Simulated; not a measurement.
## 1T-SiSe2 monolayer in a perpendicular field

Aim: how the 1T-SiSe2 monolayer screens a field along its normal, and what the field does to its bands. A positive field points along +c.

Method: plane-wave DFT, PBE-D3(BJ), built-in PAW, in the first sound run; inputs show where later runs differ.

This is a report of a sequence of runs, with most program output left out.

### 1. The starting structure

The cell holds 3 atoms: 2 Se and 1 Si. Its edges and angles: a = 3.510 Å, b = 3.510 Å, c = 34.608 Å, α = 90.0°, β = 90.0°, γ = 120.0°. Vacuum lies along c.

### 2. Relaxing the slab

The starting cell is a guess, so the in-plane lattice and the atoms are relaxed first, with the slab cut off from its images along the normal.

input.yaml

```yaml
crystal:
  lattice:
    - [3.51, 0.0, 0.0]
    - [-1.755, 3.0397491673, 0.0]
    - [0.0, 0.0, 34.6080497768]
  atoms:
    - { symbol: Se, position: [0.6666666667, 0.3333333333, 0.4738781904] }
    - { symbol: Si, position: [0.0, 0.0, 0.5] }
    - { symbol: Se, position: [0.3333333333, 0.6666666667, 0.5261218096] }
  periodic: [true, true, false]
kpoints:
  mp_grid: { grid: [12, 12, 1] }
hamiltonian:
  xc: pbe
  dispersion: d3bj
scf:
  occupations: { method: fermi_dirac, width: 0.05 }
  convergence: { dr2_threshold: 1.0e-09 }
relax:
  f_tol: 0.004
  max_steps: 90
  cell: {}
output:
  write_potential: true
  write_density: true
  volumetric_format: npy
```

The run is started by

```sh
$ dft run input.yaml --threads 2 --pin off --max-ram 3072MiB --backend cpu --events-out ev --progress --plain --runs-dir out
```

Run time: 35 s. Hardware: 2 threads of Arm Neoverse V1, shared host; peak memory 0.59 GiB; 70 s of CPU time.

Relaxation path:

```tsv
step	energy less that of the first step (eV)	largest force component (eV/Å)	volume (Å³)
1	0.0000	6.8881	369.25
2	-2.2996	4.1438	374.97
3	-3.4463	1.7818	372.75
4	-3.6613	0.6029	353.04
5	-3.6991	0.0750	361.50
6	-3.6995	0.0045	361.74
7	-3.6995	0.0000	361.64
8*	-3.6994	0.0001	361.64
```

Relaxation steps marked * repeat the geometry before them on a plane-wave basis chosen anew for their cell, so energy and pressure can jump there.

Forces are held to the 12 operations that the run works with; a distortion that breaks them can't arise in this run.

```tsv
cell as run	before	after	change
a (Å)	3.510	3.474	-1.0 %
b (Å)	3.510	3.474	-1.0 %
```

The atoms that moved most (Å, along periodic axes as changes of fractional coordinates times the final cell, across vacuum about the mean position):

```tsv
atom	dx	dy	dz	length
Se3	0.000	0.000	0.533	0.533
Se1	0.000	0.000	-0.533	0.533
```

The relaxed structure:

```cif
data_structure
_symmetry_space_group_name_H-M 'P 1'
_symmetry_Int_Tables_number 1
_cell_length_a 3.4736
_cell_length_b 3.4736
_cell_length_c 34.6080
_cell_angle_alpha 90.000
_cell_angle_beta 90.000
_cell_angle_gamma 120.000
_cell_volume 361.64
loop_
_atom_site_label
_atom_site_type_symbol
_atom_site_fract_x
_atom_site_fract_y
_atom_site_fract_z
_atom_site_occupancy
Se1 Se 0.66667 0.33333 0.45846 1
Si2 Si 0.00000 0.00000 0.50000 1
Se3 Se 0.33333 0.66667 0.54154 1
```

This step gave:

- energy at zero smearing: -11575.7781 eV

The lattice constant a goes from 3.510 to 3.474 Å.

### 3. Atoms held, field 0, start network

A sawtooth potential applies the field, turning back in the middle of the vacuum. With the dipole correction the typed value is the field outside the slab. The induced dipole is small, so the SCF threshold is tight.

The cell differs from the one that the last finished run ended in (c 34.608 → 20.875 Å).

input.yaml

```yaml
crystal:
  lattice:
    - [3.4736332875, 0.0, 0.0]
    - [-1.7368166437, 3.0082546704, 0.0]
    - [0.0, 0.0, 20.8749215812]
  atoms:
    - { symbol: Se, position: [0.6666666667, 0.3333333333, 0.4311393442] }
    - { symbol: Si, position: [0.0, 0.0, 0.5] }
    - { symbol: Se, position: [0.3333333333, 0.6666666667, 0.5688606558] }
kpoints:
  mp_grid: { grid: [18, 18, 1] }
  band_path:
    path: [[0, 0, 0], [0.5, 0, 0], [0.33333333, 0.33333333, 0], [0, 0, 0]]
    npoints: 16
hamiltonian:
  xc: pbe
  dispersion: d3bj
scf:
  occupations: { method: fermi_dirac, width: 0.05 }
  convergence: { dr2_threshold: 1.0e-10 }
efield:
  axis: 3
  dipole_correction: true
  ramp_position: 0.97
  ramp_width: 0.06
  amplitude: 0
output:
  dos: { projected: true, e_range: [-6, 5] }
  bader: true
  write_potential: true
  write_density: true
  volumetric_format: npy
  elf: true
```

The job ended after 25 s (2 threads; peak memory 0.5 GiB; 50 s of CPU time).

Numbers from this step:

```
energy at zero smearing            : -11575.7793 eV
dipole along the normal            : 1.04e-6 e·Å
gap along the path                 : 0.4464 eV
smallest direct gap along the path : 1.107 eV
ionisation energy, upper face      : 5.554 eV
electron affinity, upper face      : 5.108 eV
gap, the smaller of path and mesh  : 0.4464 eV
```

Running mean over a fixed 2.8 Å (it still follows the layers) of the planar mean; the ramp of the sawtooth is left out. Electron's electrostatic potential energy less the Fermi level against z:

```tsv
z (Å)	electron's electrostatic potential energy less the Fermi level (eV)
2.90	5.31
3.33	5.31
3.77	5.31
4.06	5.31
4.49	5.31
4.93	5.31
5.36	5.30
5.80	5.28
6.09	5.25
6.52	5.08
6.96	4.45
7.39	3.19
7.83	1.71
8.26	0.0883
8.55	-1.10
8.99	-3.24
9.42	-5.33
9.86	-6.32
10.29	-6.59
10.58	-6.59
11.02	-6.32
11.45	-5.33
11.89	-3.24
12.32	-1.10
12.61	0.0883
13.05	1.71
13.48	3.19
13.92	4.45
14.35	5.08
14.79	5.25
15.08	5.28
15.51	5.30
15.95	5.31
16.38	5.31
16.82	5.31
17.11	5.31
17.54	5.31
17.98	5.31
```

The density of states has structure finer than the step of the table below, so its rows give means over 0.25 eV, whole bins alone (the curve runs from -6 to 2.19 eV). Peaks (eV: height): -5.530: 3.14, -3.220: 3.58, -1.780: 4.20, -1.420: 9.52, -1.010: 7.42, 1.770: 3.99.

Density of states against energy, zero at the Fermi level of the run, which the smearing sets inside the gap; means over each step:

```tsv
energy (eV)	density of states (states/eV a cell)
-5.75	1.32
-5.50	1.96
-5.25	0.958
-5.00	0.981
-4.75	0.986
-4.50	1.14
-4.25	1.40
-4.00	1.40
-3.75	1.57
-3.50	2.32
-3.25	2.78
-3.00	1.34
-2.75	1.01
-2.50	0.832
-2.25	1.02
-2.00	2.14
-1.75	2.75
-1.50	4.80
-1.25	2.23
-1.00	3.73
-0.75	1.56
-0.50	1.22
-0.25	0.341
0.00	0
0.25	0.195
0.50	0.470
0.75	0.485
1.00	0.554
1.25	0.637
1.50	0.794
1.75	1.62
2.00	1.04
```

Projected DOS per atom over height of the atomic layer and energy from the Fermi level. Layers: Se Si Se from below.

Ten even steps from '_' (0.02 states/eV) to '@' (1.67 states/eV), each cell a mean:
```
..::..
..::..
__..__
__..__
__..__
______
..__..
--__--
%%__%%
@@__@@
##..##
==..==
......
::..::
++--++
==--==
::::::
::::::
::..::
......
------
::::::
```
Columns: height of the atomic layer (Å) from 9 to 11.9; rows upwards: energy from the Fermi level (eV) from -5.96 to 2.14.

The electronic bands at the labelled points (eV, zero at the Fermi level of the run, which the smearing sets inside the gap):

```tsv
point	band 15	band 16	band 17	band 18	band 19	band 20	band 21	band 22
Γ	-0.75	-0.75	-0.57	-0.57	2.12	3.34	4.12	4.12
halfway	-2.91	-2.43	-1.51	-0.44	1.68	4.24	5.12	5.29
M	-3.21	-3.20	-1.53	-0.91	0.20	3.96	4.51	5.20
halfway	-4.47	-3.57	-1.69	-1.41	1.47	4.79	5.14	5.57
K	-5.12	-4.71	-1.58	-1.58	1.74	5.21	5.21	6.29
halfway	-4.11	-2.23	-1.75	-1.03	2.47	4.26	5.32	5.43
Γ	-0.75	-0.75	-0.57	-0.57	2.12	3.34	4.12	4.12
```

Valence density in the ca plane at fractional y = 0.000, with atoms of Si within 0.2 Å of it. It is the smooth field of the valence electrons, not physical close to the nuclei.

Values in e/Å³, 5 rows by 16 columns, each cell a mean:
```
0.00 0.00 0.00 0.00 0.00 0.00 0.04 0.18 0.29 0.31 0.13 0.02 0.00 0.00 0.00 0.00
0.00 0.00 0.00 0.00 0.00 0.01 0.10 0.32 0.29 0.31 0.28 0.06 0.00 0.00 0.00 0.00
0.00 0.00 0.00 0.00 0.00 0.01 0.15 0.42 0.23 0.28 0.40 0.09 0.01 0.00 0.00 0.00
0.00 0.00 0.00 0.00 0.00 0.01 0.08 0.27 0.32 0.33 0.23 0.05 0.00 0.00 0.00 0.00
0.00 0.00 0.00 0.00 0.00 0.00 0.03 0.16 0.24 0.27 0.11 0.02 0.00 0.00 0.00 0.00
```
Columns run along c (16.0 Å, from fractional 0.08 to 0.85 of the cell), rows up along a (3.5 Å). Atoms in or near the plane, at fractional coordinates: Si at (0.50, 0.00).

ELF in the ca plane at fractional y = 0.000, with atoms of Si within 0.2 Å of it. It is the smooth field of the valence electrons, not physical close to the nuclei.

Ten even steps from '0' (0.00) to '9' (0.74), each cell a mean:
```
00000000000000000001256434652100000000000000
00000000000000000123579758974321000000000000
00000000000000013577888767888775210000000000
00000000000000125899987434789998520000000000
00000000000000136899987324789998521000000000
00000000000000024789988546889986410000000000
00000000000000001345689868986543100000000000
00000000000000000011368536863110000000000000
00000000000000000000255353542000000000000000
```
Columns run along c (16.0 Å, from fractional 0.08 to 0.85 of the cell), rows up along a (3.5 Å). Atoms in or near the plane, at fractional coordinates: Si at (0.50, 0.00).

Electrostatic potential energy in the ca plane at fractional y = 0.000, with atoms of Si within 0.2 Å of it. With pseudopotentials it is smooth inside the atoms' cores, unlike the true potential.

Values in eV, 5 rows by 16 columns, each cell a mean:
```
  4   4   4   4   4   4   3  -1 -22 -18   1   3   4   4   4   4
  4   4   4   4   4   4   2  -3  -5  -4  -2   3   4   4   4   4
  4   4   4   4   4   4   1  -7  -1  -2  -6   2   4   4   4   4
  4   4   4   4   4   4   2  -2 -10  -7  -1   3   4   4   4   4
  4   4   4   4   4   4   3  -1 -24 -20   1   3   4   4   4   4
```
Columns run along c (16.0 Å, from fractional 0.08 to 0.85 of the cell; values clipped at the 3rd and 97th percentile), rows up along a (3.5 Å). Atoms in or near the plane, at fractional coordinates: Si at (0.50, 0.00).

The gap is 0.45 eV, with the valence edge 5.55 eV and the conduction edge 5.11 eV under the upper vacuum level.

### 4. Atoms held, field 0.1 V/Å

Changes to input.yaml since step 3:

```diff
@@ -23,8 +23,6 @@
   dipole_correction: true
-  ramp_position: 0.97
-  ramp_width: 0.06
-  amplitude: 0
+  ramp_position: 0.9473
+  ramp_width: 0.1054
+  amplitude: 0.1
 output:
-  dos: { projected: true, e_range: [-6, 5] }
-  bader: true
   write_potential: true
@@ -32,2 +30 @@
   volumetric_format: npy
-  elf: true
```

It took 15 s on 2 threads; peak memory 0.48 GiB.

The dipole is 0.0295 e·Å, and the gap 0.446 eV.

### 5. Single point, field -0.1 V/Å

Changes to input.yaml since step 4:

```diff
@@ -25,3 +25,3 @@
   ramp_width: 0.1054
-  amplitude: 0.1
+  amplitude: -0.1
 output:
```

Wall time 15 s (2 threads); peak memory 0.48 GiB; 30 s of CPU time.

The dipole is -0.0295 e·Å, and the gap 0.446 eV.

### 6. Atoms held, field 0.2 V/Å

Changes to input.yaml since step 5:

```diff
@@ -25,3 +25,3 @@
   ramp_width: 0.1054
-  amplitude: -0.1
+  amplitude: 0.2
 output:
```

Elapsed: 16 s, on 2 threads; peak memory 0.48 GiB; 31 s of CPU time.

The dipole is 0.0590 e·Å, and the gap 0.446 eV.

### 7. Atoms held, field -0.2 V/Å

Changes to input.yaml since step 6:

```diff
@@ -25,3 +25,3 @@
   ramp_width: 0.1054
-  amplitude: 0.2
+  amplitude: -0.2
 output:
```

Wall time 16 s (2 threads); peak memory 0.48 GiB; 31 s of CPU time.

The dipole is -0.0590 e·Å, and the gap 0.446 eV.

### 8. Atoms held, field 0.35 V/Å

Changes to input.yaml since step 7:

```diff
@@ -23,6 +23,8 @@
   dipole_correction: true
-  ramp_position: 0.9473
-  ramp_width: 0.1054
-  amplitude: -0.2
+  ramp_position: 0.9192
+  ramp_width: 0.1615
+  amplitude: 0.35
 output:
+  dos: { projected: true, e_range: [-6, 5] }
+  bader: true
   write_potential: true
@@ -30 +32,2 @@
   volumetric_format: npy
+  elf: true
```

Elapsed: 28 s, on 2 threads; peak memory 0.49 GiB; 55 s of CPU time.

The dipole is 0.103 e·Å, and the gap 0.446 eV.

### 9. Response, atoms held

This step: plane-wave DFT, PBE-D3(BJ), built-in PAW; response to a field along the normal, atoms held.

The dipoles give the slope, and the difference of two potentials shows where the field is screened.

Numbers from this step:

- equivalent conductor thickness p/(ε₀AE): 5.104 Å
- distance between the outer atoms: 2.875 Å

Table of dipole of the cell by applied field:

```tsv
applied field (V/Å)	dipole of the cell (e·Å)
-0.200	-0.0590
-0.100	-0.0295
0.000	1.0e-6
0.100	0.0295
0.200	0.0590
0.350	0.103
```

Local field over the applied field, running mean. From the potentials at -0.1 and 0.1 V/Å; running mean over 2.5 Å. Local field over applied field against z:

z (Å), local field over applied field and a bar:
```
      4.5      0.999 ##############################
      5.0      0.995 ##############################
      5.5      0.986 ##############################
      6.0      0.962 #############################
      6.5      0.902 ###########################
      7.0      0.787 #######################
      7.5      0.625 ##################
      8.0      0.446 #############
      8.5      0.269 #######
      9.0      0.141 ###
      9.5      0.085 #
     10.0      0.057 
     10.5      0.046 
     11.0      0.063 #
     11.5      0.095 ##
     12.0      0.166 ####
     12.5      0.311 ########
     13.0      0.491 ##############
     13.5      0.668 ####################
     14.0      0.821 ########################
     14.5      0.922 ############################
     15.0      0.970 #############################
     15.5      0.990 ##############################
     16.0      0.997 ##############################
     16.5      0.999 ##############################
```

Electrons, planar mean, per unit field. Induced electron density against z:

```tsv
z (Å)	induced electron density (e/Å³ per V/Å)
4.06	2.0e-6
4.49	5.7e-6
4.93	1.6e-5
5.36	4.4e-5
5.80	1.2e-4
6.23	2.9e-4
6.67	6.8e-4
7.10	0.00149
7.54	0.00278
7.97	0.00358
8.41	0.00208
8.84	0.00107
9.28	8.4e-4
9.71	-7.5e-4
10.15	-0.00153
10.73	0.00153
11.16	7.5e-4
11.60	-8.4e-4
12.03	-0.00107
12.47	-0.00208
12.90	-0.00358
13.34	-0.00278
13.77	-0.00149
14.21	-6.8e-4
14.64	-2.9e-4
15.08	-1.2e-4
15.51	-4.4e-5
15.95	-1.6e-5
16.38	-5.7e-6
16.82	-2.0e-6
```

The smaller of the gaps on the path and on the k-mesh, counted as 0 under 0.03 eV. The gap stays at 0.446 eV for applied field from -0.2 to 0.35 V/Å.

By hand: between -0.1 and 0.1 V/Å the dipole changes by 0.05895 e·Å, a slope of 0.2948 e·Å²/V. A perfect conductor of thickness t has p = ε₀AEt, so t = 180.95 × 0.2948 / 10.450 = 5.10 Å (e/ε₀ = 180.95 V·Å, A in Å²).

The induced dipole is that of a conductor 5.10 Å thick.

(Part 1 of 2 ends here.)

[Logs are printed without paths, hosts, clocks, repeated set-up lines and the standing remarks that a program may print on its own settings, such as how far it seeks lower states.]

[Hosts, paths, dates, database ids (printed as entryN), source tags and the programs' standing remarks are cut or masked in the printed files.]

[Maps of the electrostatic potential energy from the program leave out the sawtooth potential of an applied field or a dipole correction, so their vacuum need not be flat; planar profiles and work functions include it.]

[The density of states shown here was stored with 400 of the rows of the run's finer table, so its peaks can read low, often by over a quarter, or be missed, and its means over a window can be off by a tenth or more.]
